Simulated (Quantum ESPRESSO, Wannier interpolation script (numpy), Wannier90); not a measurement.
# honeycomb sheet of SnPb: intrinsic spin Hall effect, part 2 of 3

Wanted: a Wannier model of honeycomb sheet of SnPb with spin–orbit coupling and its spin Hall conductivity.

Quantum ESPRESSO and Wannier90; PBE, plane waves, spinors with spin–orbit coupling; Wannier interpolation.

So far. Step 3 (Relaxation): Over 6 geometries the lattice constant goes from 4.840 to 4.834 Å and the thickness between the outer atoms from 0.86 to 0.87 Å; the total force ends at 0.0094 eV/Å. Step 4 (Self-consistent run): The run, held to time reversal, converged; its Fermi energy lies at -0.94 eV on this program's zero.

**8. Wannier90**

Level of this step: PBE plane-wave DFT on spinors with spin-orbit coupling, PseudoDojo norm-conserving fully relativistic potentials; Wannier functions (Wannier90).

The subspace is chosen for smoothness across the zone with the frozen states kept; with no localisation steps the functions are the projections of the trial orbitals on that subspace.

Contents of w.win:

```
num_wann = 16
num_bands = 54
exclude_bands = 1-20
dis_win_max = 10.22
dis_froz_max = 2.28
dis_num_iter = 100
dis_conv_tol = 1e-7
dis_mix_ratio = 0.8
num_iter = 0
conv_tol = 1e-6
conv_window = 4
num_print_cycles = 50
guiding_centres = true
spinors = true
spn_formatted = true
write_u_matrices = true
begin projections
f=0.333333,0.666667,0.532114:s;p
f=0.666667,0.333333,0.467886:s;p
end projections
begin unit_cell_cart
ang
 4.83378872 0.00000000 0.00000000
 -2.41689436 4.18618383 0.00000000
 0.00000000 0.00000000 13.60000000
end unit_cell_cart
begin atoms_frac
Sn 0.33333333 0.66666667 0.53211437
Pb 0.66666667 0.33333333 0.46788563
end atoms_frac
mp_grid = 4 4 1
begin kpoints
 0.0000000000 0.0000000000 0.0000000000
 0.0000000000 0.2500000000 0.0000000000
 0.0000000000 0.5000000000 0.0000000000
 ... (the rest of the uniform mesh)
end kpoints
```

Launch:

```bash
$ OMP_NUM_THREADS=1 mpirun -n 4 wannier90.x w > wannier90.out
```

Output:

```text
[excerpt: banners, tables of k-points and intermediate centres left out]
                                    SYSTEM
                                    ------
                              Lattice Vectors (Ang)
                    a_1     4.833789   0.000000   0.000000
                    a_2    -2.416894   4.186184   0.000000
                    a_3     0.000000   0.000000  13.600000
                   Unit Cell Volume:     275.19774  (Ang^3)
                        Reciprocal-Space Vectors (Ang^-1)
                    b_1     1.299847   0.750467  -0.000000
                    b_2     0.000000   1.500934   0.000000
                    b_3     0.000000  -0.000000   0.461999
 *----------------------------------------------------------------------------*
 |   Site       Fractional Coordinate          Cartesian Coordinate (Ang)     |
 +----------------------------------------------------------------------------+
 | sn   1   0.33333   0.66667   0.53211   |   -0.00000   2.79079   7.23676    |
 | pb   1   0.66667   0.33333   0.46789   |    2.41689   1.39539   6.36324    |
 *----------------------------------------------------------------------------*
                                ------------
                                K-POINT GRID
                                ------------
             Grid size =  4 x  4 x  1      Total points =   16
 *---------------------------------- MAIN ------------------------------------*
 |  Number of Wannier Functions               :                16             |
 |  Number of Objective Wannier Functions     :                16             |
 |  Number of input Bloch states              :                54             |
[... cut ...]
                   ------------------------------------------
 +---------------------------------------------------------------------+<-- DIS
 |  Iter     Omega_I(i-1)      Omega_I(i)      Delta (frac.)    Time   |<-- DIS
 +---------------------------------------------------------------------+<-- DIS
[... further iterations ...]
             <<<      Delta < 1.000E-07  over  3 iterations     >>>
             <<< Disentanglement convergence criteria satisfied >>>
        Final Omega_I    30.81656657 (Ang^2)
 +----------------------------------------------------------------------------+
 Writing checkpoint file w.chk... done
 *------------------------------- WANNIERISE ---------------------------------*
[... further iterations ...]
 | Iter  Delta Spread     RMS Gradient      Spread (Ang^2)  |<-- CONV
 +--------------------------------------------------------------------+<-- CONV
 Initial State
      0     0.441E+02     0.0000000000       44.1191117311  <-- CONV
 Final State
  WF centre and spread    1  ( -0.000023,  2.790802,  7.208672 )     1.87894260
  WF centre and spread    2  ( -0.000023,  2.790802,  7.208672 )     1.87894260
  WF centre and spread    3  ( -0.000000,  2.790789,  7.362800 )     3.25615377
  WF centre and spread    4  ( -0.000000,  2.790789,  7.362800 )     3.25615377
  WF centre and spread    5  (  0.000022,  2.978481,  7.322665 )     2.85888374
  WF centre and spread    6  (  0.000022,  2.978481,  7.322665 )     2.85888374
  WF centre and spread    7  ( -0.000001,  2.596763,  7.322665 )     2.85895392
  WF centre and spread    8  ( -0.000001,  2.596763,  7.322665 )     2.85895392
  WF centre and spread    9  (  2.416917,  1.395382,  6.384204 )     1.71637854
  WF centre and spread   10  (  2.416917,  1.395382,  6.384204 )     1.71637854
  WF centre and spread   11  (  2.416894,  1.395395,  6.165393 )     3.49719121
  WF centre and spread   12  (  2.416894,  1.395395,  6.165393 )     3.49719121
  WF centre and spread   13  (  2.416871,  1.252748,  6.291939 )     2.99648389
  WF centre and spread   14  (  2.416871,  1.252748,  6.291939 )     2.99648389
  WF centre and spread   15  (  2.416895,  1.543503,  6.291939 )     2.99656819
  WF centre and spread   16  (  2.416895,  1.543503,  6.291939 )     2.99656819
  Sum of centres and spreads ( 19.335153, 33.487725,108.700556 )    44.11911175
         Spreads (Ang^2)       Omega I      =    30.816566573
        ================       Omega D      =     0.207310746
                               Omega OD     =    13.095234412
    Final Spread (Ang^2)       Omega Total  =    44.119111731
 Writing checkpoint file w.chk... done
 *---------------------------------------------------------------------------*
 |                               PLOTTING                                    |
 *---------------------------------------------------------------------------*
 All done: wannier90 exiting
```

Numbers from this step:

```
gauge-invariant spread : 30.82 Å²
diagonal spread        : 0.2073 Å²
off-diagonal spread    : 13.10 Å²
total spread           : 44.12 Å²
```

**9. Check of the interpolation**

Before any sum the model is held against the path.

Contents of w.win:

```
(the same file with)
geninterp = true
```

Launch:

```bash
$ OMP_NUM_THREADS=1 postw90.x w > geninterp.out
```

Output:

```text
[excerpt: banners, tables of k-points and intermediate centres left out]
                                    SYSTEM
                                    ------
                              Lattice Vectors (Ang)
                    a_1     4.833789   0.000000   0.000000
                    a_2    -2.416894   4.186184   0.000000
                    a_3     0.000000   0.000000  13.600000
                   Unit Cell Volume:     275.19774  (Ang^3)
                        Reciprocal-Space Vectors (Ang^-1)
                    b_1     1.299847   0.750467  -0.000000
                    b_2     0.000000   1.500934   0.000000
                    b_3     0.000000  -0.000000   0.461999
 *----------------------------------------------------------------------------*
 |   Site       Fractional Coordinate          Cartesian Coordinate (Ang)     |
 +----------------------------------------------------------------------------+
 | sn   1   0.33333   0.66667   0.53211   |   -0.00000   2.79079   7.23676    |
 | pb   1   0.66667   0.33333   0.46789   |    2.41689   1.39539   6.36324    |
 *----------------------------------------------------------------------------*
 *-------------------------------- POSTW90 -----------------------------------*
 |  Number of Wannier Functions               :                16             |
 |  Number of electrons per state             :                 1             |
 |  Scissor shift applied to conduction bands :             0.000             |
 |  Number of valence bands                   :       not defined             |
 |  Fermi energy (eV)                         :             0.000             |
 |  Output verbosity (1=low, 5=high)          :                 1             |
 |  Timing Level (1=low, 5=high)              :                 1             |
[... cut ...]
 *----------------------------------------------------------------------------*
 *----------------------------------------------------------------------------*
 *------------------------Generic Band Interpolation--------------------------*
 |  Compute Properties at given k-points      :                 T             |
 |  Calculate band gradients                  :                 F             |
 |  Write data into a single file             :                 T             |
 *----------------------------------------------------------------------------*
 *---------------------------------- K-MESH ----------------------------------*
 +----------------------------------------------------------------------------+
 |                    Distance to Nearest-Neighbour Shells                    |
 |                    ------------------------------------                    |
 |          Shell             Distance (Ang^-1)          Multiplicity         |
 |          -----             -----------------          ------------         |
 +----------------------------------------------------------------------------+
 | The b-vectors are chosen automatically                                     |
 | The following shells are used:                       1,  2                 |
 +----------------------------------------------------------------------------+
 |                        Shell   # Nearest-Neighbours                        |
 |                        -----   --------------------                        |
 |                          1               6                                 |
 |                          2               2                                 |
 +----------------------------------------------------------------------------+
 | Completeness relation is fully satisfied [Eq. (B1), PRB 56, 12847 (1997)]  |
 +----------------------------------------------------------------------------+
 |                  b_k Vectors (Ang^-1) and Weights (Ang^2)                  |
 |                  ----------------------------------------                  |
 |            No.         b_k(x)      b_k(y)      b_k(z)        w_b           |
 |            ---        --------------------------------     --------        |
 +----------------------------------------------------------------------------+
 |                           b_k Directions (Ang^-1)                          |
 |                           -----------------------                          |
 |            No.           x           y           z                         |
 |            ---        --------------------------------                     |
 +----------------------------------------------------------------------------+
 Reading restart information from file w.chk :
 written on   at 23:50:32 ... done
 *---------------------------------------------------------------------------*
 |                      Generic Band Interpolation routines                  |
 *---------------------------------------------------------------------------*
 |                                All done.                                  |
 *---------------------------------------------------------------------------*
 *===========================================================================*
 *===========================================================================*
 All done: postw90 exiting
```

Wannier model against the run's bands. The electronic bands at the labelled points (eV, zero at the Fermi level; # counts the bands kept):

| point | #3 | #4 | #5 | #6 | #7 | #8 | #9 | #10 |
| --- | --- | --- | --- | --- | --- | --- | --- | --- |
| Γ | -0.89 | -0.89 | -0.21 | -0.21 | 0.21 | 0.21 | 2.03 | 2.03 |
| halfway | -1.77 | -1.31 | -1.05 | -0.81 | 1.04 | 1.15 | 1.79 | 1.91 |
| M | -1.58 | -1.58 | -1.01 | -1.01 | 0.58 | 0.58 | 1.39 | 1.39 |
| halfway | -2.41 | -1.99 | -0.79 | -0.50 | 0.39 | 0.44 | 2.42 | 2.86 |
| K | -2.65 | -2.20 | -0.42 | -0.02 | 0.01 | 0.01 | 3.70 | 4.23 |
| halfway | -1.95 | -1.48 | -1.28 | -1.11 | 1.28 | 1.46 | 2.06 | 2.48 |
| Γ | -0.89 | -0.89 | -0.21 | -0.21 | 0.21 | 0.21 | 2.03 | 2.03 |

The same for DFT:

| point | #3 | #4 | #5 | #6 | #7 | #8 | #9 | #10 |
| --- | --- | --- | --- | --- | --- | --- | --- | --- |
| Γ | -0.89 | -0.89 | -0.21 | -0.21 | 0.21 | 0.21 | 2.03 | 2.03 |
| M | -1.58 | -1.58 | -1.01 | -1.01 | 0.58 | 0.58 | 1.39 | 1.39 |
| K | -2.81 | -2.38 | -0.39 | 0.01 | 0.03 | 0.04 | 3.67 | 3.77 |
| Γ | -0.89 | -0.89 | -0.21 | -0.21 | 0.21 | 0.21 | 2.03 | 2.03 |

This step gave:

| Item | Value |
| --- | --- |
| miss along the path near the Fermi energy, r.m.s. | 0.0215 eV |
| miss along the path near the Fermi energy, largest | 0.1181 eV |

(Part 2 of 3 ends here.)

[Logs and program files are shortened in this print: banners, set-up blocks, solver, clock and traceback lines can be left out without a mark of their own.]

[Logs are printed without paths, hosts, clocks, repeated set-up lines and the standing remarks that a program may print on its own settings, such as how far it seeks lower states.]

[Hosts, paths, dates, database ids (printed as entryN), source tags and the programs' standing remarks are cut or masked in the printed files.]

[Where a cell is said to come from a database of computed structures, the database is the Materials Project.]

[Lattice constants of own cells that a recipe calls measured were typed without a cited source.]

[This study's Quantum ESPRESSO runs used version 7.5.]
